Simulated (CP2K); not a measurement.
# NEXAFS of imidazole from linear-response TDDFT, part 3 of 3

Wanted: line positions and strengths at the C K edge of imidazole.

CP2K 2026.2; core excitations of imidazole by linear-response TDDFT with core-valence separation.

So far. Step 5 (Another functional, C K edge): Against PBEh(45%) in aug-cc-pVDZ, the leading lines move by +3.95 eV (C1, to 286.53), +3.99 eV (C2, to 286.70) and +3.84 eV (C4, to 286.70); the strength of C1's goes from 0.0537 to 0.0627. The next line of C1 over the strength cut lies 2.96 eV higher, against 1.98.

### Step 7. Full TDDFT, C K edge

Level of this step: core excitations by linear-response TDDFT with core-valence separation, all-electron GAPW, PBEh(45%) (CP2K).

Changed: the Tamm–Dancoff approximation dropped. The orbitals of the earlier run with this functional and basis are copied in, so most of the SCF is skipped.

The input, run.inp:

```
&GLOBAL
  PROJECT mol
  RUN_TYPE ENERGY
  PRINT_LEVEL LOW
&END GLOBAL
&FORCE_EVAL
  &DFT
    BASIS_SET_FILE_NAME EMSL_BASIS_SETS
    POTENTIAL_FILE_NAME POTENTIAL
    AUTO_BASIS RI_XAS MEDIUM
    CHARGE 0
    &MGRID
      CUTOFF 300
      REL_CUTOFF 50
      NGRIDS 5
    &END MGRID
    &QS
      METHOD GAPW
    &END QS
    &POISSON
      PERIODIC NONE
      PSOLVER WAVELET
    &END POISSON
    &SCF
      SCF_GUESS RESTART
      EPS_SCF 1.0E-07
      MAX_SCF 60
    &END SCF
    &XC
      &XC_FUNCTIONAL
        &HYB_GGA_XC_PBEH
          _BETA 0.45
        &END HYB_GGA_XC_PBEH
      &END XC_FUNCTIONAL
      &HF
        FRACTION 0.45
        &MEMORY
          MAX_MEMORY 3600
        &END MEMORY
      &END HF
    &END XC
    &XAS_TDP
      &DONOR_STATES
        DEFINE_EXCITED BY_INDEX
        ATOM_LIST 1 2 4
        STATE_TYPES 1s 1s 1s
        N_SEARCH 5
        LOCALIZE
      &END DONOR_STATES
      TAMM_DANCOFF F
      N_EXCITED 30
      GRID C 150 200
      &KERNEL
        RI_REGION 3
        &XC_FUNCTIONAL
          &HYB_GGA_XC_PBEH
            _BETA 0.45
          &END HYB_GGA_XC_PBEH
        &END XC_FUNCTIONAL
        &EXACT_EXCHANGE
          FRACTION 0.45
        &END EXACT_EXCHANGE
      &END KERNEL
    &END XAS_TDP
    &LOCALIZE
    &END LOCALIZE
  &END DFT
  &SUBSYS
    &CELL
      ABC 13 13 13
      PERIODIC NONE
    &END CELL
    &TOPOLOGY
      &CENTER_COORDINATES
      &END CENTER_COORDINATES
    &END TOPOLOGY
    &COORD
      C    -0.813101   -0.936268    0.078256
      C    -0.899683    0.409895   -0.203552
      N     0.398629    0.878971   -0.123239
      C     1.199601   -0.188869    0.197837
      N     0.496066   -1.302797    0.329066
      H    -1.618321   -1.662454    0.118202
      H    -1.733653    1.058655   -0.441641
      H     0.696930    1.836003   -0.276532
      H     2.273532   -0.093137    0.321603
    &END COORD
    &KIND C
      BASIS_SET aug-cc-pVDZ
      POTENTIAL ALL
    &END KIND
    &KIND N
      BASIS_SET aug-cc-pVDZ
      POTENTIAL ALL
    &END KIND
    &KIND H
      BASIS_SET aug-cc-pVDZ
      POTENTIAL ALL
    &END KIND
  &END SUBSYS
&END FORCE_EVAL
```

Command:

```
$ OMP_NUM_THREADS=2 cp2k.psmp -i run.inp -o run.out
```

Numbers of over 12 decimals in the logs are rounded to 6 here.

Output:

```text
 [... SCF ...]
 Total energy:                                              -226.003453
 [...]
  # Start of calculations for donor state of type 1s for atom   2 of kind C
    The following localized MO(s) have been associated with the donor state(s)
    based on the overlap with the components of a minimal STO basis:
                                             Spin   MO index     overlap(sum)
                                                1          4          0.99102
[...]
Mulliken population analysis retricted to the associated MO(s) yields:
                                                  Spin  MO index     charge
                                                     1         5      0.990
    Calculations done:
    First singlet XAS excitation energy (eV):                282.581753
  !===========================================================================!
  !     End of TDDFPT driven X-rays absorption spectroscopy calculations      !
  !===========================================================================!
 ENERGY| Total FORCE_EVAL ( QS ) energy [hartree]           -226.003453
```

Run time: 24 s. Hardware: 2 threads of Arm Neoverse V1, shared host; peak memory 1.5 GiB.

Against PBEh(45%) in aug-cc-pVDZ, the leading lines stay where they were.

### Step 8. Another input, C K edge

In this try the input is made faulty on purpose, to show what that does.

The input, run.inp:

```
&GLOBAL
  PROJECT mol
  RUN_TYPE ENERGY
  PRINT_LEVEL LOW
&END GLOBAL
&FORCE_EVAL
  &DFT
    BASIS_SET_FILE_NAME EMSL_BASIS_SETS
    POTENTIAL_FILE_NAME POTENTIAL
    AUTO_BASIS RI_XAS MEDIUM
    CHARGE 0
    &MGRID
      CUTOFF 300
      REL_CUTOFF 50
      NGRIDS 5
    &END MGRID
    &QS
      METHOD GAPW
    &END QS
    &POISSON
      PERIODIC NONE
      PSOLVER WAVELET
    &END POISSON
    &SCF
      SCF_GUESS ATOMIC
      EPS_SCF 1.0E-07
      MAX_SCF 60
    &END SCF
    &XC
      &XC_FUNCTIONAL
        &HYB_GGA_XC_PBEH
          _BETA 0.45
        &END HYB_GGA_XC_PBEH
      &END XC_FUNCTIONAL
      &HF
        FRACTION 0.45
        &MEMORY
          MAX_MEMORY 3600
        &END MEMORY
      &END HF
    &END XC
    &XAS_TDP
      &DONOR_STATES
        DEFINE_EXCITED BY_INDEX
        ATOM_LIST 1 2 4
        STATE_TYPES 1s 1s 1s
        N_SEARCH 5
        LOCALIZE
      &END DONOR_STATES
      TAMM_DANCOFF T
      N_EXCITED 30
      GRID C 150 200
      &KERNEL
        RI_REGION 3
        &XC_FUNCTIONAL
          &HYB_GGA_XC_PBEH
            _BETA 0.45
          &END HYB_GGA_XC_PBEH
        &END XC_FUNCTIONAL
        &EXACT_EXCHANGE
          FRACTION 0.45
        &END EXACT_EXCHANGE
      &END KERNEL
    &END XAS_TDP
    &LOCALIZE
    &END LOCALIZE
  &END DFT
  &SUBSYS
    &CELL
      ABC 13 13 13
      PERIODIC NONE
    &END CELL
    &TOPOLOGY
      &CENTER_COORDINATES
      &END CENTER_COORDINATES
    &END TOPOLOGY
    &COORD
      C    -0.813101   -0.936268    0.078256
      C    -0.899683    0.409895   -0.203552
      N     0.398629    0.878971   -0.123239
      C     1.199601   -0.188869    0.197837
      N     0.496066   -1.302797    0.329066
      H    -1.618321   -1.662454    0.118202
      H    -1.733653    1.058655   -0.441641
      H     0.696930    1.836003   -0.276532
      H     2.273532   -0.093137    0.321603
    &END COORD
    &KIND C
      BASIS_SET 3-21G*
      POTENTIAL ALL
    &END KIND
    &KIND N
      BASIS_SET 3-21G*
      POTENTIAL ALL
    &END KIND
    &KIND H
      BASIS_SET 3-21G*
      POTENTIAL ALL
    &END KIND
  &END SUBSYS
&END FORCE_EVAL
```

Output:

```text
 [... SCF ...]
 Total energy:                                              -224.712852
 [...]
  # Start of calculations for donor state of type 1s for atom   2 of kind C
    The following localized MO(s) have been associated with the donor state(s)
    based on the overlap with the components of a minimal STO basis:
                                             Spin   MO index     overlap(sum)
                                                1          4          0.99397
[...]
Mulliken population analysis retricted to the associated MO(s) yields:
                                                  Spin  MO index     charge
                                                     1         5      0.994
    Calculations done:
    First singlet XAS excitation energy (eV):                281.373904
  !===========================================================================!
  !     End of TDDFPT driven X-rays absorption spectroscopy calculations      !
  !===========================================================================!
 ENERGY| Total FORCE_EVAL ( QS ) energy [hartree]           -224.712852
```

The job ended after 33 s (2 threads; peak memory 1.2 GiB; 49 s of CPU time).

The input has a fault: the basis is far too small. Against PBEh(45%) in aug-cc-pVDZ, the leading lines move by -1.21 eV (C1, to 281.37), -1.24 eV (C2, to 281.47) and -1.11 eV (C4, to 281.75); the strength of C1's goes from 0.0537 to 0.0501. The next line of C1 over the strength cut lies 2.24 eV higher, against 1.98.

```tsv
atom	energy (eV)	states	strength, one atom
C1 (bonded to C, N and H)	281.37	1	0.0501
	283.61	1	0.0026
	285.37	1	0.0236
	286.51	1	0.0096
C2 (bonded to C, N and H)	281.47	1	0.0492
	285.11	1	0.0302
	286.18	1	0.0187
	287.30	1	0.0162
C4 (bonded to 2 N and H)	281.75	1	0.0532
	286.03	1	0.0279
	286.91	1	0.0127
	287.92	1	0.0270
```

### Step 9. The C K edge level by level

```tsv
level	exact exchange (%)	C1 (eV)	C2 (eV)	C4 (eV)
PBEh(45%)	45	282.58	282.71	282.86
PBEh(60%)	60	286.53	286.70	286.70
PBEh(45%) + GW2X	45	288.36	288.44	288.58
```

Leading lines.

### Step 10. Outcome

```json
{
 "C 1s ionisation energy, PBEh(45%) + GW2X": "C1 292.08, C2 292.52 and C4 293.25 eV",
 "C K edge, leading lines, PBEh(45%) + GW2X": "C1 288.36 eV, C2 288.44 eV and C4 288.58 eV"
}
```

**Reading.** At the C K edge the leading line of C1 moves from 282.6 eV (PBEh(45%)) to 286.5 eV (PBEh(60%)); with GW2X it lies at 288.4 eV (PBEh(45%)). At PBEh(45%) + GW2X the leading lines run from C1 (bonded to C, N and H) to C4 (bonded to 2 N and H) over 0.22 eV. Lines are vertical, at one geometry, with no vibrational structure. GW2X ionisation energies and lines can be off by 1 to 2 eV either way, and a good line position may hide errors that cancel. These values hold no scalar relativity, about 0.1 eV for C 1s. Rydberg lines, and the discretised continuum above threshold, depend on the basis and the box.

[Banner, clock and machine lines of the logs are left out without a mark of their own.]

[Logs are printed without paths, hosts, clocks, repeated set-up lines and the standing remarks that a program may print on its own settings, such as how far it seeks lower states.]

[Hosts, paths, dates, database ids (printed as entryN), source tags and the programs' standing remarks are cut or masked in the printed files.]
